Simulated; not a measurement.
# YbI2 (P-3m1): from the cell to its phonons

Wanted: phonon frequencies of YbI2 (P-3m1) and what follows from them.

Program: an electronic-structure code. Level of theory: DFT PBEsol+U, scalar-relativistic, plane waves, PAW. Results are calculated unless marked as measured.

## Step 1: The starting structure

Symmetry: P-3m1, No. 164, trigonal system. Conventional cell: a = 4.496 Å, b = 4.496 Å, c = 7.697 Å, α = 90.00°, β = 90.00°, γ = 120.00°. Nearest to Yb lie 6 I at 3.15 Å. Nearest to I lie 3 Yb at 3.15 Å. Farther neighbours and most contacts between anions are not listed.

## Step 2: Relaxation

Harmonic phonons are second derivatives at a point where the forces vanish, and they are wanted at zero stress, so atoms and cell are relaxed first.

Input file input.yaml:

```yaml
crystal:
  lattice:
    - [4.4956981404, 0.0, 0.0]
    - [-2.2478490702, 3.8933887973, 0.0]
    - [0.0, 0.0, 7.697032]
  atoms:
    - { symbol: Yb, position: [0.0, 0.0, 0.0] }
    - { symbol: I, position: [0.33333333, 0.66666667, 0.769119] }
    - { symbol: I, position: [0.66666667, 0.33333333, 0.230881] }
kpoints:
  mp_grid: { grid: [6, 6, 4] }
hamiltonian:
  xc: pbesol
  hubbard: { sites: [{ species: Yb, l: f, u_eff: 6.0 }] }
scf:
  occupations: { method: gaussian, width: 0.02 }
output:
  forces: true
  stress: true
  eigenvalues: true
  write_density: true
  write_potential: true
  elf: true
  volumetric_format: npy
relax:
  adjacent_minimum: "off"
  f_tol: 0.005
  max_steps: 80
  cell: { stress_tol: 0.05 }
```

Command:

```bash
$ dft run input.yaml --threads 4 --pin off --max-ram 14336MiB --backend cpu --events-out ev --progress --plain --runs-dir out
```

Numbers of over 12 decimals in the logs are rounded to 6 here.

Output:

```text
Yb: projections on atomic orbitals take those of the free atom [Kr 4d10] 4f14 5s2 5p6 5d0 6s2, of charge +0.00 (hamiltonian.pseudopotentials.projection_atoms); the dataset's partial waves leave at most 1.5e-4 of an orbital's norm unspanned inside its sphere
I: projections on atomic orbitals take those of the free atom [Kr] 4d10 5s2 5p5, of charge +0.00 (hamiltonian.pseudopotentials.projection_atoms); the dataset's partial waves leave at most 9.4e-6 of an orbital's norm unspanned inside its sphere
Engine: dft, aarch64-unknown-linux-gnu
Pseudopotentials: kind: paw
Pseudopotential: Yb, paw, valence charge 24, recommended cutoff 420 eV (normal), Yb.paw
Pseudopotential: I, paw, valence charge 17, recommended cutoff 420 eV (normal), I.paw
Functional definition: PBEsol
  exchange = pbesol_x
  correlation = pbesol_c
Crystal: 3 atoms, lattice volume = 134.725 Å³
Basis set: ecut = 420 eV, 2623 PW (Γ), exchange–correlation on 64×64×108 points (8 copies of the dense FFT grid, shifted against one another)
Bands: 35, of which v1, the nominal top of the filled ones, is band 29 counted from 1 (28 counted from 0)
Symmetry: 12 space group operations
Space group: P-3m1 (ITA 164), of the structure as read, at distance tolerance 5.1e-5 Å
k-points: 24 of 144
Non-local potential: Yb, projectors of the file, l = 0: 3, l = 1: 2, l = 2: 2, l = 3: 3
Non-local potential: I, projectors of the file, l = 0: 2, l = 1: 2, l = 2: 2, l = 3: 2
PAW form: soft (Blöchl's): semilocal exchange-correlation on the pseudo side does not see the compensation charge
PAW frozen core: Yb, regenerated for the run's functional, and the local potential with it (the file was generated under x = pbe(κ = 0.804, μ = 0.219515), c = pbe(β = 0.066725))
PAW frozen core: I, regenerated for the run's functional, and the local potential with it (the file was generated under x = pbe(κ = 0.804, μ = 0.219515), c = pbe(β = 0.066725))
PAW one-centre angular grid: Yb, 590 points (default); XC on 64 Gauss nodes
PAW one-centre angular grid: I, 590 points (default); XC on 64 Gauss nodes
Initial density: superposition of atomic densities (chi_scale 0.1, normalization cell)
Initial wavefunctions: pseudopotential atomic-orbital guess
Functional: x = pbesol(κ = 0.804, μ = 0.123457), c = pbesol(β = 0.046)
iter 1 solved again at ethr=2.29e-3 eV; its pass at ethr=3.10e-3 eV (dr2=1.33e0 eV) is discarded
SCF iter   1: F=—  HF=-28545.771316 eV  |F-HF|=—  |Δ(HF+E_count)|=         —  Δρ=3.09e-2  dr2=1.34e0  ethr=2.29e-3  ⟨swp⟩=1.0  Hψ=4377  notcnv=0
preconditioner: auto → Resta (q_TF=auto, 2.371 Å⁻¹)  ε∞=5.4  [insulator: Δε(μ)=3.599 eV  Ē_g=8.375 eV  σ=0.020 eV  W_gap=1.00  n_scr=34 (ndim 8)  ℏωp=17.5 eV  f_vac=0.215  D(μ)=0.00/eV (n_scr^D=0)  ε∞_Penn≈5.4]
SCF iter   2: F=—  HF=-28545.670432 eV  |F-HF|=—  |Δ(HF+E_count)|=   1.01e-1  Δρ=1.10e-2  dr2=1.65e-1  ethr=2.29e-3  ⟨swp⟩=4.4  Hψ=2071  notcnv=0  defer=1
SCF iter   3: F=—  HF=-28545.490941 eV  |F-HF|=—  |Δ(HF+E_count)|=   1.79e-1  Δρ=1.12e-2  dr2=2.13e-1  ethr=2.85e-4  ⟨swp⟩=3.2  Hψ=2218  notcnv=0  defer=36
SCF iter   4: F=—  HF=-28545.452345 eV  |F-HF|=—  |Δ(HF+E_count)|=   3.86e-2  Δρ=2.74e-3  dr2=1.88e-2  ethr=2.85e-4  ⟨swp⟩=3.1  Hψ=1895  notcnv=0  defer=36
SCF iter   5: F=—  HF=-28545.453673 eV  |F-HF|=—  |Δ(HF+E_count)|=   1.33e-3  Δρ=1.23e-3  dr2=3.00e-3  ethr=3.24e-5  ⟨swp⟩=2.2  Hψ=1613  notcnv=0  defer=36
SCF iter   6: F=—  HF=-28545.454017 eV  |F-HF|=—  |Δ(HF+E_count)|=   3.44e-4  Δρ=4.44e-4  dr2=2.86e-4  ethr=5.18e-6  ⟨swp⟩=2.0  Hψ=1300  notcnv=0  defer=36
SCF iter   7: F=—  HF=-28545.454244 eV  |F-HF|=—  |Δ(HF+E_count)|=   2.26e-4  Δρ=9.84e-5  dr2=2.26e-5  ethr=4.94e-7  ⟨swp⟩=2.0  Hψ=1415  notcnv=0  defer=36
SCF iter   8: F=—  HF=-28545.454313 eV  |F-HF|=—  |Δ(HF+E_count)|=   6.97e-5  Δρ=2.85e-5  dr2=2.00e-6  ethr=3.90e-8  ⟨swp⟩=2.0  Hψ=1388  notcnv=0  defer=36
SCF iter   9: F=—  HF=-28545.454322 eV  |F-HF|=—  |Δ(HF+E_count)|=   8.75e-6  Δρ=7.45e-6  dr2=1.97e-7  ethr=3.46e-9  ⟨swp⟩=2.2  Hψ=1189  notcnv=0  defer=36
SCF iter  10: F=-28545.454323 eV  HF=-28545.454323 eV  |F-HF|=4.52e-8  |Δ(HF+E_count)|=   7.85e-7  Δρ=2.36e-6  dr2=1.79e-8  ethr=1.72e-10  ⟨swp⟩=18.8  Hψ=8254  notcnv=0
SCF 1 converged in 10 iterations: F = -28545.454323 eV  dr2 = 1.79e-8
  greatest PAW one-centre occupation: 0.999 electrons in one spin orbital (limit 2), on the I atom at site 2 (counted from 0), in its partial waves of l = 2
relax step   1: F+E_penalty+E_count = -28545.45432303 eV  Δ(F+E_penalty+E_count) = +0.000e0 eV  max|allowed force component| = 1.297e-1 eV/Å  Δτ_max = 0.0000 Å  P = -0.838 GPa  Ω = 134.725 Å³  (10 SCF iters, dr2 threshold 1.00e-7 eV, accepted)
Crystal: 3 atoms, lattice volume = 131.263 Å³
Basis set: ecut = 420 eV, 2599 PW (Γ), exchange–correlation on 64×64×108 points (8 copies of the dense FFT grid, shifted against one another)
Initial density: handed on by an earlier stage of this run
Initial wavefunctions: those handed on with the density
iter 1 solved again at ethr=1.12e-5 eV; its pass at ethr=3.10e-3 eV (dr2=6.47e-3 eV) is discarded
SCF iter   1: F=—  HF=-28545.469555 eV  |F-HF|=—  |Δ(HF+E_count)|=         —  Δρ=9.59e-4  dr2=6.50e-3  ethr=1.12e-5  ⟨swp⟩=2.6  Hψ=4998  notcnv=0
preconditioner: auto → Resta (q_TF=auto, 2.381 Å⁻¹)  ε∞=4.1  [insulator: Δε(μ)=3.114 eV  Ē_g=10.974 eV  σ=0.020 eV  W_gap=1.00  n_scr=34 (ndim 8)  ℏωp=19.4 eV  f_vac=0.235  D(μ)=0.00/eV (n_scr^D=0)  ε∞_Penn≈4.1]
SCF iter   2: F=—  HF=-28545.468056 eV  |F-HF|=—  |Δ(HF+E_count)|=   1.50e-3  Δρ=4.44e-4  dr2=1.17e-3  ethr=1.12e-5  ⟨swp⟩=2.8  Hψ=1271  notcnv=0
SCF iter   3: F=—  HF=-28545.467871 eV  |F-HF|=—  |Δ(HF+E_count)|=   1.85e-4  Δρ=2.57e-4  dr2=1.26e-4  ethr=2.02e-6  ⟨swp⟩=2.9  Hψ=1707  notcnv=0
SCF iter   4: F=—  HF=-28545.467815 eV  |F-HF|=—  |Δ(HF+E_count)|=   5.55e-5  Δρ=2.63e-4  dr2=7.79e-5  ethr=2.17e-7  ⟨swp⟩=3.0  Hψ=1705  notcnv=0
SCF iter   5: F=—  HF=-28545.467805 eV  |F-HF|=—  |Δ(HF+E_count)|=   1.02e-5  Δρ=7.73e-5  dr2=1.18e-5  ethr=1.34e-7  ⟨swp⟩=2.9  Hψ=1543  notcnv=0
SCF iter   6: F=—  HF=-28545.467804 eV  |F-HF|=—  |Δ(HF+E_count)|=   1.25e-6  Δρ=2.59e-5  dr2=1.73e-6  ethr=2.03e-8  ⟨swp⟩=2.3  Hψ=1351  notcnv=0
SCF iter   7: F=-28545.467805 eV  HF=-28545.467805 eV  |F-HF|=2.07e-7  |Δ(HF+E_count)|=   1.21e-6  Δρ=9.81e-6  dr2=2.21e-7  ethr=5.17e-10  ⟨swp⟩=11.2  Hψ=8079  notcnv=0
SCF 2 converged in 7 iterations: F = -28545.467805 eV  dr2 = 2.21e-7
[...]
SCF iter   7: F=-28545.472295 eV  HF=-28545.472295 eV  |F-HF|=4.64e-8  |Δ(HF+E_count)|=   1.09e-6  Δρ=9.06e-6  dr2=7.93e-8  ethr=2.79e-10  ⟨swp⟩=14.6  Hψ=8561  notcnv=0
SCF 3 converged in 7 iterations: F = -28545.472295 eV  dr2 = 7.93e-8
  Residual-converged pass: ⟨swp⟩=1.0  Hψ=937  notcnv=0  max |occ|·‖R‖ = 7.0e-9 eV (tolerance 1.0e-8 eV)  dr2=7.93e-8  dr2_onsite=2.71e-8  max |Δocc| = 0.0e0
relax step   3: F+E_penalty+E_count = -28545.47229477 eV  Δ(F+E_penalty+E_count) = -4.489e-3 eV  max|allowed force component| = 1.412e-2 eV/Å  Δτ_max = 0.0380 Å  P = -0.000 GPa  Ω = 127.416 Å³  energy of the carried Pulay correction = +1.651e-3 eV  (7 SCF iters, dr2 threshold 1.62e-7 eV, accepted)
[...]
relax step   4: F+E_penalty+E_count = -28545.47389333 eV  Δ(F+E_penalty+E_count) = -1.599e-3 eV  max|allowed force component| = 8.983e-3 eV/Å  Δτ_max = 0.0210 Å  P = +0.025 GPa  Ω = 125.856 Å³  energy of the carried Pulay correction = +2.024e-3 eV  (7 SCF iters, dr2 threshold 5.00e-8 eV, accepted)
[...]
relax step   5: F+E_penalty+E_count = -28545.47859372 eV  Δ(F+E_penalty+E_count) = -4.700e-3 eV  max|allowed force component| = 9.350e-3 eV/Å  Δτ_max = 0.0412 Å  P = -0.037 GPa  Ω = 123.431 Å³  energy of the carried Pulay correction = +2.619e-3 eV  (7 SCF iters, dr2 threshold 6.52e-8 eV, accepted)
[...]
relax step   6: F+E_penalty+E_count = -28545.47899714 eV  Δ(F+E_penalty+E_count) = -4.034e-4 eV  max|allowed force component| = 1.505e-3 eV/Å  Δτ_max = 0.0943 Å  P = +0.222 GPa  Ω = 116.838 Å³  energy of the carried Pulay correction = +4.341e-3 eV  (9 SCF iters, dr2 threshold 2.72e-8 eV, rejected (line search))
[...]
relax step   7: F+E_penalty+E_count = -28545.48048751 eV  Δ(F+E_penalty+E_count) = -1.894e-3 eV  max|allowed force component| = 2.937e-3 eV/Å  Δτ_max = 0.0308 Å  P = -0.016 GPa  Ω = 121.431 Å³  energy of the carried Pulay correction = +3.125e-3 eV  (11 SCF iters, accepted)
[...]
relax step   8: F+E_penalty+E_count = -28545.48105355 eV  Δ(F+E_penalty+E_count) = -5.660e-4 eV  max|allowed force component| = 2.337e-3 eV/Å  Δτ_max = 0.0227 Å  P = +0.029 GPa  Ω = 119.890 Å³  energy of the carried Pulay correction = +3.525e-3 eV  (8 SCF iters, dr2 threshold 6.62e-9 eV, accepted)
[...]
relax step   9: F+E_penalty+E_count = -28545.48094697 eV  Δ(F+E_penalty+E_count) = +1.066e-4 eV  max|allowed force component| = 3.711e-3 eV/Å  Δτ_max = 0.0071 Å  P = -0.018 GPa  Ω = 120.524 Å³  energy of the carried Pulay correction = +3.359e-3 eV  (9 SCF iters, accepted)
Basis set: ecut = 420 eV, 2345 PW (Γ), exchange–correlation on 60×60×96 points (8 copies of the dense FFT grid, shifted against one another)
Initial wavefunctions: pseudopotential atomic-orbital guess (no wavefunctions were taken with the density)
iter 1 solved again at ethr=6.43e-7 eV; its pass at ethr=3.10e-3 eV (dr2=3.73e-4 eV) is discarded
SCF iter   1: F=—  HF=-28545.478383 eV  |F-HF|=—  |Δ(HF+E_count)|=         —  Δρ=1.04e-4  dr2=2.40e-6  ethr=6.43e-7  ⟨swp⟩=3.3  Hψ=6131  notcnv=0
preconditioner: auto → Resta (q_TF=auto, 2.415 Å⁻¹)  ε∞=4.4  [insulator: Δε(μ)=2.934 eV  Ē_g=10.989 eV  σ=0.020 eV  W_gap=1.00  n_scr=34 (ndim 8)  ℏωp=20.3 eV  f_vac=0.173  D(μ)=0.00/eV (n_scr^D=0)  ε∞_Penn≈4.4]
SCF iter   2: F=—  HF=-28545.478382 eV  |F-HF|=—  |Δ(HF+E_count)|=   6.44e-7  Δρ=1.03e-4  dr2=7.77e-6  ethr=4.14e-9  ⟨swp⟩=3.0  Hψ=2121  notcnv=0
SCF iter   3: F=—  HF=-28545.478382 eV  |F-HF|=—  |Δ(HF+E_count)|=   6.84e-7  Δρ=3.19e-5  dr2=1.93e-7  ethr=4.14e-9  ⟨swp⟩=3.0  Hψ=1707  notcnv=0
SCF iter   4: F=—  HF=-28545.478381 eV  |F-HF|=—  |Δ(HF+E_count)|=   6.62e-7  Δρ=5.30e-6  dr2=2.34e-8  ethr=3.33e-10  ⟨swp⟩=3.0  Hψ=1862  notcnv=0
SCF iter   5: F=—  HF=-28545.478381 eV  |F-HF|=—  |Δ(HF+E_count)|=   6.66e-9  Δρ=2.22e-6  dr2=1.90e-9  ethr=4.03e-11  ⟨swp⟩=2.3  Hψ=1543  notcnv=0
SCF iter   6: F=—  HF=-28545.478381 eV  |F-HF|=—  |Δ(HF+E_count)|=   5.67e-9  Δρ=6.74e-7  dr2=2.70e-10  ethr=3.27e-12  ⟨swp⟩=2.7  Hψ=1640  notcnv=0
SCF iter   7: F=-28545.478381 eV  HF=-28545.478381 eV  |F-HF|=1.82e-11  |Δ(HF+E_count)|=  6.91e-11  Δρ=1.52e-7  dr2=1.38e-11  ethr=1.00e-12  ⟨swp⟩=6.1  Hψ=5756  notcnv=0
SCF 10 converged in 7 iterations: F = -28545.478381 eV  dr2 = 1.38e-11
relax step  10: F+E_penalty+E_count = -28545.47838102 eV  Δ(F+E_penalty+E_count) = +2.566e-3 eV  max|allowed force component| = 3.727e-3 eV/Å  Δτ_max = 0.0000 Å  P = -0.035 GPa  Ω = 120.524 Å³  stress off target by 4.49e-2 GPa  SCF on the basis re-selected at this cell (its energy is not comparable with the rows above)  (7 SCF iters)
basis re-selected at this cell: Δ(F+E_penalty+E_count) = +2.566e-3 eV, ΔP = -0.017 GPa vs the last step (what re-selecting the basis moved, of the pressure what is left beyond the Pulay correction that the steps carried, after the strain that the cell walked since its last selection, with what the two solves' SCF thresholds leave and, on support functions, any second-order correction that the steps lacked; it is no measure of the basis error at this ecutwfc). The dense FFT grid was sized anew with the basis: this SCF ran on 30×30×48 points, the steps before it on 32×32×54, so part of this shift can come from that change (see relax.cell in the input reference). [rest of the remark cut]
SCF converged after 7 iterations
Free energy (F): -28545.478381 eV
Harris-Foulkes:  -28545.478381 eV  (|F-HF|=1.82e-11)
Internal energy: -28545.478381 eV  (E = F + TS)
E sigma→0 (E₀):  -28545.478381 eV
Fermi energy:    7.428351 eV
--- Per-component energies (eV) ---
  E_band       = -840.466938
  E_kinetic    = 730.450292
  E_local      = -11924.684932  (includes V_loc(G=0)·N_el)
  E_nonlocal   = 393.970448
  E_hartree    = 5597.702755
  E_xc         = -414.557096
  E_vxc        = -457.254465  (∫ρ·V_xc dr)
  E_hubbard    = 0.059727  (on-site DFT+U / exact-exchange correction)
  E_vhub       = -41.820715  (the Hubbard potential's part of the band-sum identity)
  E_paw        = -16720.443674  (= ΣΔE_a)
  E_vpaw       = -736.533380  (= ΣTr[D̂ρ^β])
  E_aug_tail   = 0.000019  (compensation charges beyond the density's cutoff)
  E_ewald      = -6209.929397
  E_core_change = 1.953478  (= ΣΔE_core)
  E_smearing   = -0.000000  (= −TS)
  E_closure    = 0.000000  (closes the sum)
  Σ components = -28545.478381   (vs F -28545.478381, Δ=0.00e0)
--- Forces (eV/Å), atoms counted from 1 ---
  atom   1  Yb     0.00000000     0.00000000     0.00000000
  atom   2  I     -0.00000000     0.00000000     0.00372741
  atom   3  I     -0.00000000    -0.00000000    -0.00372741
  max |Σ_I F_I| component: 5.78e-19 eV/Å
--- Stress (GPa, compression-positive) ---
       -0.030217       0.000000      -0.000000
        0.000000      -0.030217       0.000000
       -0.000000       0.000000      -0.044883
  P = ⅓ Tr σ = -0.0351 GPa (-0.351 kbar)
--- Band table (eV; the first three rows and the last of 24) ---
  k-point 0: bands = [... 25 lower, 5.5176, 5.9314, 5.9314, 5.9620, 9.3121, 10.3175, 10.3175, 10.3381, ... 2 higher]
  k-point 1: bands = [... 25 lower, 5.5176, 5.7732, 5.9065, 5.9065, 9.6564, 10.2811, 10.2811, 10.4959, ... 2 higher]
  k-point 2: bands = [... 25 lower, 5.5176, 5.6747, 5.8823, 5.8823, 9.7687, 10.2461, 10.2461, 10.8674, ... 2 higher]
  k-point 23: bands = [... 25 lower, 5.4904, 5.5103, 5.5364, 5.5364, 10.5941, 10.5941, 10.8035, 12.2228, ... 2 higher]
Occupation matrices written to <dir>
--- Relaxed structure (9 steps of the walk, 8 accepted, 1 SCFs on fresh bases) ---
  F+E_penalty+E_count = -28545.47838102 eV   max|allowed force component| = 3.727e-3 eV/Å   (the final SCF, on the basis selected at the relaxed cell)
  cell:  # Å, volume = 120.5239 Å³
    - [4.418377, 0.0, 0]
    - [-2.209189, 3.826427, 0]
    - [0, 0, 7.128809]
  atoms:
    - { symbol: Yb, position: [0, 0, 0] }
    - { symbol: I, position: [0.333333, 0.666667, 0.751014] }
    - { symbol: I, position: [0.666667, 0.333333, 0.248986] }
```

Run time: 30 s. Hardware: 4 threads of Arm Neoverse V1, shared host; peak memory 0.59 GiB.

Step by step:

| step | energy less that of the first step (eV) | largest force component (eV/Å) | pressure (GPa) | volume (Å³) |
| --- | --- | --- | --- | --- |
| 1 | 0.0000 | 0.1297 | -0.84 | 134.73 |
| 2 | -0.0135 | 0.0109 | -0.22 | 131.26 |
| 3 | -0.0180 | 0.0141 | 0.00 | 127.42 |
| 4 | -0.0196 | 0.0090 | 0.03 | 125.86 |
| 5 | -0.0243 | 0.0094 | -0.04 | 123.43 |
| 6 | -0.0247 | 0.0015 | 0.22 | 116.84 |
| 7 | -0.0262 | 0.0029 | -0.02 | 121.43 |
| 8 | -0.0267 | 0.0023 | 0.03 | 119.89 |
| 9 | -0.0266 | 0.0037 | -0.02 | 120.52 |
| 10* | -0.0241 | 0.0037 | -0.04 | 120.52 |

Relaxation steps marked * repeat the geometry before them on a plane-wave basis chosen anew for their cell, so energy and pressure can jump there. Relaxation step 6 was tried and not accepted.

Forces are held to the 12 operations that the run works with; a distortion that breaks them can't arise in this run.

| conventional cell, symmetrised | before | after | change |
| --- | --- | --- | --- |
| a (Å) | 4.496 | 4.418 | -1.7 % |
| b (Å) | 4.496 | 4.418 | -1.7 % |
| c (Å) | 7.697 | 7.129 | -7.4 % |
| volume (Å³/atom) | 44.91 | 40.17 | -10.5 % |

The atoms that moved most (Å, as changes of fractional coordinates times the final cell):

| atom | dx | dy | dz | length |
| --- | --- | --- | --- | --- |
| I3 | 0.000 | 0.000 | 0.129 | 0.129 |
| I2 | 0.000 | 0.000 | -0.129 | 0.129 |

Final coordinates:

```cif
data_structure
_symmetry_space_group_name_H-M 'P 1'
_symmetry_Int_Tables_number 1
_cell_length_a 4.4184
_cell_length_b 4.4184
_cell_length_c 7.1288
_cell_angle_alpha 90.000
_cell_angle_beta 90.000
_cell_angle_gamma 120.000
_cell_volume 120.52
loop_
_atom_site_label
_atom_site_type_symbol
_atom_site_fract_x
_atom_site_fract_y
_atom_site_fract_z
_atom_site_occupancy
Yb1 Yb 0.00000 0.00000 0.00000 1
I2 I 0.33333 0.66667 0.75101 1
I3 I 0.66667 0.33333 0.24899 1
```

This step gave:

| Quantity | Value |
| --- | --- |
| pressure | -0.03511 GPa |
| gap on the k-mesh | 2.933 eV |
| volume per atom | 40.17 Å³ |
| direct gap on mesh | 3.240 eV |

Electrostatic potential energy in the ac plane at fractional y = 0.000, with atoms of Yb within 0.2 Å of it. With pseudopotentials it is smooth inside the atoms' cores, unlike the true potential.

Ten even steps from '_' (-39 eV) to '@' (12 eV), each cell a mean:
```
____::**%%@@@@@@@@@@%%==..__
__..==##%%@@@@@@@@@@%%**--..
==++##%%@@@@@@@@@@@@%%%%**++
%%%%%%@@@@@@@@@@@@@@@@%%%%%%
@@@@@@@@@@@@%%%%@@@@@@@@@@@@
@@@@@@@@@@@@%%%%%%@@@@@@@@@@
@@@@@@@@@@@@@@@@@@@@@@@@@@@@
@@@@@@@@@@@@@@@@@@@@@@@@@@@@
@@@@@@@@@@@@@@@@@@@@@@@@@@@@
@@@@@@@@@@@@@@@@@@@@@@@@@@@@
@@@@@@@@@@@@@@@@@@@@@@@@@@@@
@@@@@@@@@@@@@@@@@@@@@@@@@@@@
@@@@@@@@@@@@@@@@@@@@@@@@@@@@
@@@@@@@@@@@@@@@@@@@@@@@@@@@@
@@@@@@@@@@@@@@@@@@@@@@@@@@@@
@@@@@@@@@@@@%%%%@@@@@@@@@@@@
@@@@@@@@@@@@%%%%%%@@@@@@@@@@
%%%%%%@@@@@@@@%%@@@@@@@@%%%%
**##%%%%@@@@@@@@@@@@@@%%##**
..--++%%%%@@@@@@@@@@%%##==::
____--**%%@@@@@@@@@@%%++..__
____..**%%@@@@@@@@%%##==____
```
Columns run along a (4.4 Å; values clipped at the 3rd and 97th percentile), rows up along c (7.1 Å). Atoms in or near the plane, at fractional coordinates: Yb at (0.00, 0.00).

ELF in the ac plane at fractional y = 0.000, with atoms of Yb within 0.2 Å of it. It is the smooth field of the valence electrons, not physical close to the nuclei.

Ten even steps from '0' (0.00) to '9' (0.79), each cell a mean:
```
99830012101599
98621245411379
64212678741135
11025899974101
00147999986200
00158999997310
00147999986310
00136888875200
00013566542100
00000112110000
00000000000000
00000001000000
00012344431000
00025788764100
00147899986200
00157999987310
00148999987300
00026899985100
32113788862113
87411366521268
99730123211589
89940011101699
```
Columns run along a (4.4 Å), rows up along c (7.1 Å). Atoms in or near the plane, at fractional coordinates: Yb at (0.00, 0.00).

Valence density in the ac plane at fractional y = 0.000, with atoms of Yb within 0.2 Å of it. It is the smooth field of the valence electrons, not physical close to the nuclei.

Values in e/Å³, 22 rows by 14 columns, each cell a mean:
```
26 14  3  1  0  0  0  0  0  0  0  1  6 19
 8  4  1  0  0  0  0  0  0  0  0  1  2  6
 1  1  0  0  0  0  0  0  0  0  0  0  0  1
 0  0  0  0  0  0  0  0  0  0  0  0  0  0
 0  0  0  0  0  0  0  0  0  0  0  0  0  0
 0  0  0  0  0  0  0  0  0  0  0  0  0  0
 0  0  0  0  0  0  0  0  0  0  0  0  0  0
 0  0  0  0  0  0  0  0  0  0  0  0  0  0
 0  0  0  0  0  0  0  0  0  0  0  0  0  0
 0  0  0  0  0  0  0  0  0  0  0  0  0  0
 0  0  0  0  0  0  0  0  0  0  0  0  0  0
 0  0  0  0  0  0  0  0  0  0  0  0  0  0
 0  0  0  0  0  0  0  0  0  0  0  0  0  0
 0  0  0  0  0  0  0  0  0  0  0  0  0  0
 0  0  0  0  0  0  0  0  0  0  0  0  0  0
 0  0  0  0  0  0  0  0  0  0  0  0  0  0
 0  0  0  0  0  0  0  0  0  0  0  0  0  0
 0  0  0  0  0  0  0  0  0  0  0  0  0  0
 1  0  0  0  0  0  0  0  0  0  0  0  0  0
 4  2  1  0  0  0  0  0  0  0  0  0  1  3
18 10  2  0  0  0  0  0  0  0  0  1  5 14
36 19  4  1  0  0  0  0  0  0  0  1  8 26
```
Columns run along a (4.4 Å), rows up along c (7.1 Å). Atoms in or near the plane, at fractional coordinates: Yb at (0.00, 0.00).

In this step the volume went from 44.91 to 40.17 Å³/atom.

(Continued in part 2 of 3.)

[Logs are printed without paths, hosts, clocks, repeated set-up lines and the standing remarks that a program may print on its own settings, such as how far it seeks lower states.]

[Hosts, paths, dates, database ids (printed as entryN), source tags and the programs' standing remarks are cut or masked in the printed files.]
